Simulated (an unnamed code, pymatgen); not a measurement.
**Indexing a powder pattern**

The list is the powder pattern of one crystalline phase, taken with neutrons of λ = 1.909 Å. Its formula is Li2SnP2. Its calculated density is 3.69 g/cm³.

Calculated pattern (pymatgen): kinematic powder neutron diffraction, constant wavelength, bound coherent scattering lengths of natural elements, Lorentz factor 1/(sin² θ cos θ), nuclear scattering alone, no thermal factor. In this Laue class inequivalent planes fall at the same angle; a line is named by one strong member, which may differ between radiations. Listed are lines of intensity 0.5 or more between 10° and 80°.

| 2θ (°) | I |
| --- | --- |
| 16.498 | 63.2 |
| 32.856 | 4.1 |
| 33.350 | 2.5 |
| 36.978 | 100.0 |
| 47.518 | 61.0 |
| 58.661 | 26.8 |
| 61.384 | 34.5 |
| 61.997 | 36.0 |
| 68.892 | 1.2 |
| 69.181 | 4.4 |
| 70.044 | 14.8 |
| 71.400 | 34.5 |
| 78.729 | 29.1 |
| 79.552 | 7.0 |

Find the lattice, the cell and the symmetry.

A cell with hexagonal axes accounts for every line: 1/d² = 4(h² + hk + k²)/(3a²) + l²/c². Least squares over the listed lines gives 4/(3a²) = 0.087791 and 1/c² = 0.022593 Å⁻².

```
2θ (°)  1/d² obs  hkl  1/d² calc
16.498   0.02259  001    0.02259
32.856   0.08779  100    0.08779
33.350   0.09037  002    0.09037
36.978   0.11038  011    0.11038
47.518   0.17816  102    0.17816
58.661   0.26337  110    0.26337
61.384   0.28596  111    0.28597
61.997   0.29113  103    0.29113
68.892   0.35117  200    0.35116
69.181   0.35375  112    0.35375
70.044   0.36150  004    0.36150
71.400   0.37376  201    0.37376
78.729   0.44154  202    0.44154
79.552   0.44928  104    0.44929
```

Cell: a = 3.8971 Å, c = 6.6529 Å; volume 87.5 Å³.

In the true structure no condition holds for general hkl: the lattice is primitive. The space group sets no further condition on zones or rows. Absences alone leave P3, P-3, P312, P321, P3m1, P31m, P-31m, P-3m1, P6, P-6, P6/m, P622, P6mm, P-6m2, P-62m and P6/mmm; intensities must choose among them.

Z = ρV/(1.6605 M) = 3.69 × 87.5/(1.6605 × 194.54) = 1.00, so Z = 1.

The structure behind the pattern is Li2SnP2 in P-3m1 (no. 164):

```
site  atom    x    y       z
  1a    Sn    0    0       0
  2d     P  1/3  2/3  0.2273
  2d    Li  1/3  2/3  0.6152
```

The structure is made up (other elements in a known structure type) and was relaxed with DFT (PBEsol) in that symmetry; it need not be stable.

Measured cost of the runs behind these results (Li2SnP2), all on 4 threads of Arm Neoverse V2, shared host:

| program | run | level | atoms | k-mesh | cutoff | wall time |
| --- | --- | --- | --- | --- | --- | --- |
| pymatgen | neutron powder pattern | – | – | – | – | 1.2 s |
| unnamed code | cell relaxation | PBEsol | 5 | 8×8×4 | 420 eV | 5.3 s |

[Logs are printed without paths, hosts, clocks, repeated set-up lines and the standing remarks that a program may print on its own settings, such as how far it seeks lower states.]

[A formula made up here can match a known compound.]
